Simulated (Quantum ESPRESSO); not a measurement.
# ordered Ga(1-x)Al(x)P in the cubic cell, stepped through the share x of Al, part 2 of 6

Wanted: a table for ordered Ga(1-x)Al(x)P in the cubic cell against the share x of Al, and what can be fitted to it.

Quantum ESPRESSO 7.5; plane-wave DFT, PBE, GBRV ultrasoft pseudopotentials.

So far. Step 2 (Variable-cell relaxation, 0):  The last row is no step: it is a fresh SCF in the final cell with a new plane-wave basis, +1 meV from the row before.

## 3. Self-consistent run, 0

The self-consistent run of this member.

Input file m0.scf.in:

```
&control
  prefix = 'm0.scf'
  outdir = './out'
  pseudo_dir = './pseudo'
  calculation = 'scf'
  tprnfor = .true.
/
&system
  ibrav = 0
  nat = 8
  ntyp = 2
  ecutwfc = 40
  ecutrho = 200
  occupations = 'fixed'
  nbnd = 52
/
&electrons
  conv_thr = 1e-09
  mixing_beta = 0.6
  electron_maxstep = 120
/
ATOMIC_SPECIES
  Ga  69.7230  ga_pbe_v1.4.uspp.F.UPF
  P   30.9738  p_pbe_v1.5.uspp.F.UPF
CELL_PARAMETERS angstrom
  5.50294853300000 0.00000000000000 0.00000000000000
  0.00000000000000 5.50294853300000 0.00000000000000
  0.00000000000000 0.00000000000000 5.50294853300000
ATOMIC_POSITIONS crystal
  Ga  0.000000000000 0.000000000000 0.000000000000
  Ga  0.500000000000 0.500000000000 0.000000000000
  Ga  0.500000000000 0.000000000000 0.500000000000
  Ga  0.000000000000 0.500000000000 0.500000000000
  P   0.249999999700 0.249999999700 0.249999999700
  P   0.750000000300 0.750000000300 0.249999999700
  P   0.750000000300 0.249999999700 0.750000000300
  P   0.249999999700 0.750000000300 0.750000000300
K_POINTS automatic
  6 6 6 0 0 0
```

On the command line:

```sh
$ OMP_NUM_THREADS=1 mpirun -n 4 pw.x -nk 4 -in m0.scf.in > m0.scf.out
```

Output:

```text
[banner, memory and clock lines left out]
Program PWSCF v.7.5 starts
[citation notice left out]

[...]
Message from routine setup:
[...]
bravais-lattice index     =            0
     lattice parameter (alat)  =      10.3991  a.u.
     unit-cell volume          =    1124.5608 (a.u.)^3
     number of atoms/cell      =            8
     number of atomic types    =            2
     number of electrons       =        96.00
     number of Kohn-Sham states=           52
     kinetic-energy cutoff     =      40.0000  Ry
     charge density cutoff     =     200.0000  Ry
     scf convergence threshold =      1.0E-09
     mixing beta               =       0.6000
     number of iterations used =            8  plain     mixing
     Exchange-correlation=  SLA  PW   PBX  PBC
                           (   1   4   3   4   0   0   0)

[...]
PseudoPot. # 1 for Ga read from file:
     ./pseudo/ga_pbe_v1.4.uspp.F.UPF
     Pseudo is Ultrasoft + core correction, Zval = 19.0
     Generated by new atomic code, or converted to UPF format
     Using radial grid of  871 points,  6 beta functions with:
                l(1) =   0
                l(2) =   0
                l(3) =   1
                l(4) =   1
                l(5) =   2
                l(6) =   2
     Q(r) pseudized with  8 coefficients,  rinner =    1.250   1.250   1.250
                                                       1.250   1.250

     PseudoPot. # 2 for P  read from file:
     ./pseudo/p_pbe_v1.5.uspp.F.UPF
     Pseudo is Ultrasoft + core correction, Zval =  5.0
     Generated by new atomic code, or converted to UPF format
     Using radial grid of  903 points,  6 beta functions with:
                l(1) =   0
                l(2) =   0
                l(3) =   1
                l(4) =   1
                l(5) =   2
                l(6) =   2
     Q(r) pseudized with  8 coefficients,  rinner =    1.300   1.300   1.300
                                                       1.300   1.300

     atomic species   valence    mass     pseudopotential
     Ga               19.00    69.72300     Ga( 1.00)
     P                 5.00    30.97380     P ( 1.00)

     24 Sym. Ops. (no inversion) found

[...]
number of k points=    20
[...]
Dense  grid:    53715 G-vectors     FFT dimensions: (  48,  48,  48)

     Smooth grid:    38497 G-vectors     FFT dimensions: (  45,  45,  45)

     Check: negative core charge=   -0.000001

     Initial potential from superposition of free atoms

     starting charge      91.9994, renormalised to      96.0000
     Starting wfcs are   64 randomized atomic wfcs

     per-process dynamical memory:    62.1 Mb

     Self-consistent Calculation

     iteration #  1     ecut=    40.00 Ry     beta= 0.60
     Davidson diagonalization with overlap
     ethr =  1.00E-02,  avg # of iterations =  3.2

     total energy              =   -1707.65256756 Ry
     estimated scf accuracy    <      27.16843502 Ry

     iteration #  2     ecut=    40.00 Ry     beta= 0.60
[...]
total energy              =   -1722.03487921 Ry
     estimated scf accuracy    <      16.73929376 Ry

     iteration #  3     ecut=    40.00 Ry     beta= 0.60
[...]
total energy              =   -1723.58914114 Ry
     estimated scf accuracy    <       1.25595241 Ry

     iteration #  4     ecut=    40.00 Ry     beta= 0.60
[...]
total energy              =   -1723.63692480 Ry
     estimated scf accuracy    <       0.17414240 Ry

     iteration #  5     ecut=    40.00 Ry     beta= 0.60
[...]
total energy              =   -1723.68410577 Ry
     estimated scf accuracy    <       0.00030879 Ry

     iteration #  6     ecut=    40.00 Ry     beta= 0.60
[...]
total energy              =   -1723.68529781 Ry
     estimated scf accuracy    <       0.00030978 Ry

[...]
iteration # 10     ecut=    40.00 Ry     beta= 0.60
[...]
total energy              =   -1723.68525661 Ry
     estimated scf accuracy    <       0.00000028 Ry

     iteration # 11     ecut=    40.00 Ry     beta= 0.60
[...]
total energy              =   -1723.68525677 Ry
     estimated scf accuracy    <       0.00000009 Ry

     iteration # 12     ecut=    40.00 Ry     beta= 0.60
[...]
total energy              =   -1723.68525678 Ry
     estimated scf accuracy    <          2.2E-09 Ry

     iteration # 13     ecut=    40.00 Ry     beta= 0.60
[...]
End of self-consistent calculation

          k = 0.0000 0.0000 0.0000 (  4801 PWs)   bands (ev):

   -86.6385 -86.6385 -86.6385 -86.6379 -86.6379 -86.6379 -86.6379 -86.6379
   -86.6379 -86.6372 -86.6372 -86.6372  -7.1917  -7.1917  -7.1917  -7.0818
    -7.0818  -7.0818  -7.0219  -7.0219  -7.0219  -7.0214  -7.0214  -7.0214
    -7.0214  -7.0214  -7.0214  -6.9897  -6.9897  -6.9697  -6.9697  -6.9697
    -4.9359  -2.0939  -2.0939  -2.0939   0.7255   0.7255   0.7255   4.7651
     4.7651   4.7651   4.7651   4.7651   4.7651   7.3473   7.3473   7.3473
     8.9356   9.0658   9.0659   9.0661

          k = 0.0000 0.0000 0.1667 (  4817 PWs)   bands (ev):

   -86.6384 -86.6384 -86.6381 -86.6380 -86.6380 -86.6380 -86.6380 -86.6380
   -86.6380 -86.6376 -86.6375 -86.6375  -7.1877  -7.1877  -7.1858  -7.0916
    -7.0779  -7.0779  -7.0271  -7.0271  -7.0257  -7.0257  -7.0247  -7.0247
    -7.0195  -7.0160  -7.0160  -6.9913  -6.9884  -6.9719  -6.9719  -6.9710
    -4.8192  -2.4907  -2.0738  -2.0738   0.7695   0.7695   1.2509   4.5229
     4.5229   4.5610   4.5610   4.8782   4.8782   6.4508   7.0381   7.0381
     8.9909   9.5727   9.5801   9.5802

[...]
highest occupied, lowest unoccupied level (ev):     7.3473    8.9345

!    total energy              =   -1723.68525679 Ry
     estimated scf accuracy    <          5.4E-10 Ry

     The total energy is the sum of the following terms:
     one-electron contribution =   -1597.94362856 Ry
     hartree contribution      =     831.51032881 Ry
     xc contribution           =    -217.90683973 Ry
     ewald contribution        =    -739.34511730 Ry

     convergence has been achieved in  13 iterations

     Forces acting on atoms (cartesian axes, Ry/au):

     atom    1 type  1   force =     0.00000000    0.00000000    0.00000000
     atom    2 type  1   force =     0.00000000    0.00000000    0.00000000
     atom    3 type  1   force =     0.00000000    0.00000000    0.00000000
     atom    4 type  1   force =     0.00000000    0.00000000    0.00000000
     atom    5 type  2   force =    -0.00000002   -0.00000002   -0.00000002
     atom    6 type  2   force =     0.00000002    0.00000002   -0.00000002
     atom    7 type  2   force =     0.00000002   -0.00000002    0.00000002
     atom    8 type  2   force =    -0.00000002    0.00000002    0.00000002

     Total force =     0.000000     Total SCF correction =     0.000006
     SCF correction compared to forces is large: reduce conv_thr to get better values

[...]
```

It took 51 s on 4 MPI ranks of Arm Neoverse V1, shared host; peak memory 0.52 GiB.

This step gave:

```
free energy                          : -23451.9326 eV
valence top, on the run's zero       : 7.347 eV
conduction bottom, on the run's zero : 8.935 eV
gap by band count                    : 1.587 eV
```

(Part 2 of 6 ends here.)

[Logs are printed without paths, hosts, clocks, repeated set-up lines and the standing remarks that a program may print on its own settings, such as how far it seeks lower states.]

[Hosts, paths, dates, database ids (printed as entryN), source tags and the programs' standing remarks are cut or masked in the printed files.]

[Maps of the electrostatic potential energy from the unnamed code leave out the sawtooth potential of an applied field or a dipole correction, so their vacuum need not be flat; planar profiles and work functions include it.]
